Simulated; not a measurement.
# From PBE to G0W0: HfSSe/HfSSe (1T bilayer), part 2 of 2

Aim: the quasiparticle gap of HfSSe/HfSSe (1T bilayer), starting from PBE.

PBE, then G0W0 on it, plane waves, PAW. Known limits of the many-body steps: not at the basis limit; coarse mesh for a sheet; no spin-orbit coupling.

So far. Step 2 (Bands along the symmetry lines): The gap is indirect, with the least direct gap 0.89 eV higher. Step 3 (The quasiparticle correction): The gap on the mesh goes from 0.66 eV to 1.46 eV, a correction of +0.81 eV. Between the two edge states, bare exchange in place of the xc potential would open the gap by 6.18 eV, and correlation takes back 5.37 eV.

### 3. The quasiparticle correction (continued)

Level of this step: G0W0 on PBE, plane waves, PAW; PAW set soft_1.

Limits: finite bands, cutoff and mesh; coarse mesh for a sheet; no spin-orbit coupling. v1 is the top filled band, c1 the lowest empty one. The levels before and after the correction (eV, zero at the valence-band top of each column):

```csv
,conduction bottom,valence top
Kohn-Sham,0.66,0.00
G0W0,1.46,0.00
```

```csv
,level,occupation,energy (eV)
Kohn-Sham,Γ v2-v1,2,0.000
Kohn-Sham,Γ c1-c2,0,1.544
Kohn-Sham,(0 -0.5 0) v2,2,-1.204
Kohn-Sham,(0 -0.5 0) v1,2,-1.122
Kohn-Sham,(0 -0.5 0) c1,0,0.656
Kohn-Sham,(0 -0.5 0) c2,0,0.734
G0W0,Γ v2-v1,2,0.000
G0W0,Γ c1-c2,0,2.466
G0W0,(0 -0.5 0) v2,2,-1.310
G0W0,(0 -0.5 0) v1,2,-1.225
G0W0,(0 -0.5 0) c1,0,1.462
G0W0,(0 -0.5 0) c2,0,1.547
```

The parts of the quasiparticle energy at the two band edges (eV; QP = start + Σx + Σc − Vxc):

```csv
run,edge,start,Σx,Σc,Vxc,Z,QP
G0W0,valence top,-5.71,-18.11,1.54,-16.18,0.73,-6.09
G0W0,conduction bottom,-5.05,-10.20,-3.83,-14.45,0.73,-4.63
```

### 4. Spin-orbit coupling

The many-body steps leave out spin-orbit coupling, so its effect is taken from a two-component run, with twice the bands.

This step: DFT, PBE with spin-orbit coupling, plane waves, PAW; PAW set soft_1.

File input.yaml:

```yaml
crystal:
  lattice:
    - [3.6753559901, 0.0, 0.0]
    - [-1.837677995, 3.1829516553, 0.0]
    - [0.0, 0.0, 41.1]
  atoms:
    - { symbol: Hf, position: [0.0, 0.0, 0.4308815374] }
    - { symbol: S, position: [0.3333333333, 0.6666666667, 0.4648873815] }
    - { symbol: Se, position: [0.6666666667, 0.3333333333, 0.3911806764] }
    - { symbol: Hf, position: [0.0, 0.0, 0.5691184626] }
    - { symbol: S, position: [0.6666666667, 0.3333333333, 0.5351126185] }
    - { symbol: Se, position: [0.3333333333, 0.6666666667, 0.6088193236] }
  periodic: [true, true, false]
kpoints:
  mp_grid: { grid: [6, 6, 1] }
  band_path:
    path: [[0.0, 0.0, 0.0], [0.5, 0.0, 0.0], [0.3333333333, 0.3333333333, 0.0]]
    npoints: 1
hamiltonian:
  xc: pbe
  pseudopotentials: { kind: paw_fr, paw: { folder: soft_1 } }
scf:
  occupations: { method: fermi_dirac, width: 0.02 }
  n_extra_bands: 12
magnetization:
  noncollinear: true
  spin_orbit: true
output:
  eigenvalues: true
  write_density: true
  write_potential: true
  elf: true
  volumetric_format: npy
```

Run with:

```sh
$ dft run input.yaml --threads 4 --pin off --max-ram 17510MiB --backend cpu --events-out ev --progress --plain --runs-dir out
```

Numbers of over 12 decimals in the logs are rounded to 6 here.

What it wrote:

```text
[...]
non-collinear run that drives no moment, with spin-orbit: no starting moment large enough to seed its density (crystal.atoms[].spin), no starting occupations that ask for one, no magnetisation constraint and no magnetic field, so the semilocal B_xc is pinned to zero
Crystal: 6 atoms, lattice volume = 480.808 Å³
Basis set: ecut = 420 eV, 9365 PW (Γ)
Bands: 108, of which v1, the nominal top of the filled ones, is band 96 counted from 1 (95 counted from 0)
Symmetry: 12 space group operations + 12 with time reversal
[...]
k-points: 7 of 36
Projection manifold: j_resolved (fully-relativistic pseudo-atomic orbitals)
[...]
SCF iter   1: F=—  HF=-44234.375463 eV  |F-HF|=—  |Δ(HF+E_count)|=         —  Δρ=2.55e-2  dr2=4.95e0  dr2_m=0.00e0 (ungated)  ethr=3.10e-3  |M|=0.00e0 ∫|m|=0.00e0 μB  |m|>n=0.0e0 m-floor=0.0e0 τ_xc=0.0e0  β_m=0.30  ⟨swp⟩=11.7  Hψ=2533  notcnv=0
[...]
spin=Noncollinear: Resta preconditioning applied to the charge; magnetization (m_x, m_y, m_z) channels mix plain (no charge-response kernel on spin).
SCF iter   2: F=—  HF=-44233.291128 eV  |F-HF|=—  |Δ(HF+E_count)|=    1.08e0  Δρ=1.47e-2  dr2=1.33e0  dr2_m=0.00e0 (ungated)  ethr=3.10e-3  |M|=0.00e0 ∫|m|=0.00e0 μB  |m|>n=0.0e0 m-floor=0.0e0 τ_xc=0.0e0  β_m=0.44  ⟨swp⟩=3.3  Hψ=571  notcnv=0  defer=48
[...]
SCF iter  11: F=-44232.983280 eV  HF=-44232.983280 eV  |F-HF|=8.50e-9  |Δ(HF+E_count)|=   2.96e-7  Δρ=2.45e-6  dr2=2.83e-8  dr2_m=0.00e0 (ungated)  ethr=1.04e-10  |M|=0.00e0 ∫|m|=0.00e0 μB  |m|>n=0.0e0 m-floor=0.0e0 τ_xc=0.0e0  ⟨swp⟩=15.0  Hψ=2157  notcnv=0
SCF 1 converged in 11 iterations: F = -44232.983280 eV  dr2 = 2.83e-8
[...]
SCF converged after 11 iterations
Magnetization: |M| = 0.0000 μB,  M = (+0.0000, +0.0000, +0.0000) μB
Absolute magnetization: 0.0000 μB (∫|m|)
  site 0: m = (+0.0000, +0.0000, +0.0000) μB, |m| = 0.0000 μB  (R = 1.05 Å)
  site 1: m = (+0.0000, +0.0000, +0.0000) μB, |m| = 0.0000 μB  (R = 1.05 Å)
  site 2: m = (+0.0000, +0.0000, +0.0000) μB, |m| = 0.0000 μB  (R = 1.10 Å)
  site 3: m = (+0.0000, +0.0000, +0.0000) μB, |m| = 0.0000 μB  (R = 1.05 Å)
  site 4: m = (+0.0000, +0.0000, +0.0000) μB, |m| = 0.0000 μB  (R = 1.05 Å)
  site 5: m = (+0.0000, +0.0000, +0.0000) μB, |m| = 0.0000 μB  (R = 1.10 Å)
Free energy (F): -44232.983280 eV
[...]
Internal energy: -44232.983279 eV  (E = F + TS)
E sigma→0 (E₀):  -44232.983279 eV
Entropy (-TS):   -0.000000 eV (-0.000 meV/atom)
Fermi energy:    -5.310003 eV
[...]
--- Band table (eV; the first three rows and the last of 7) ---
  k-point 0: bands = [... 92 lower, -5.6355, -5.6355, -5.5631, -5.5631, -4.1730, -4.1730, -4.1591, -4.1591, ... 8 higher]
  k-point 1: bands = [... 92 lower, -6.3607, -6.3607, -6.2102, -6.2102, -4.3131, -4.3131, -4.2730, -4.2730, ... 8 higher]
  k-point 2: bands = [... 92 lower, -6.8190, -6.8190, -6.6655, -6.6655, -4.8421, -4.8421, -4.7849, -4.7849, ... 8 higher]
  k-point 6: bands = [... 92 lower, -7.8025, -7.8025, -7.7866, -7.7866, -3.4906, -3.4906, -3.3117, -3.3117, ... 8 higher]
```

Elapsed: 56 s, on 4 threads of Arm Neoverse V1, shared host; peak memory 3.1 GiB; 3.6 min of CPU time.

Numbers from this step:

| Quantity | Value |
| --- | --- |
| gap | 0.5281 eV |
| valence top at | Γ |
| conduction bottom at | M |
| least direct gap | 1.390 eV |
| cell height | 41.10 Å |
| thickness between outer atoms | 8.945 Å |
| ionisation potential (top face) | 5.563 eV |
| electron affinity (top face) | 5.035 eV |

The gap stands −0.13 eV against PBE.

With spin-orbit coupling the PBE gap goes from 0.656 eV to 0.528 eV, a change of −0.128 eV, read at the same corners and edge points and on the mesh. Added to the G0W0 gap, 1.462 eV, it gives 1.334 eV.

### 5. Outcome

* PBE gap: 0.66 eV, indirect
* G0W0 gap on the mesh: 1.46 eV, from k = Γ to k = (0.000, -0.500, 0.000)
* with the spin-orbit change: 1.33 eV
* GW settings: 6×6×1 mesh, 709 empty bands, screening to 75 eV, PAW set soft_1 files
* known limits: not at the basis limit; coarse mesh for a sheet

What this shows: G0W0 changes the gap by +0.81 eV, from 0.66 eV to 1.46 eV on the mesh: the valence edge shifts by −0.38 eV and the conduction edge by +0.42 eV on the run's own scale; in a sheet such absolute shifts are far from their band limit. Z is 0.73 and 0.73 at the edges, as usual for well-defined quasiparticles. The GW step took 12 min, about 82 times the 9.1 s of the PBE step. The run is at finite bands, cutoff and mesh; with a second rung (334 bands and 41 eV gave 1.37 eV, 757 bands and 75 eV 1.46 eV), a line in one over the bands estimates the limit at 1.53 eV on this mesh. The mesh in the plane is coarse for a sheet; gap and any exciton binding can still move on denser ones.

[Paths, hosts, dates, memory and timing lines, banners, echoed tables and standing remarks are left out of the program output.]

[Logs are printed without paths, hosts, clocks, repeated set-up lines and the standing remarks that a program may print on its own settings, such as how far it seeks lower states.]

[Runs of the session that timed out or met a known fault of the program may be left out.]

[Cells called generated may have been cut or substituted from an entry of the Crystallography Open Database or the Materials Project.]

[Hosts, paths, dates, database ids (printed as entryN), source tags and the programs' standing remarks are cut or masked in the printed files.]
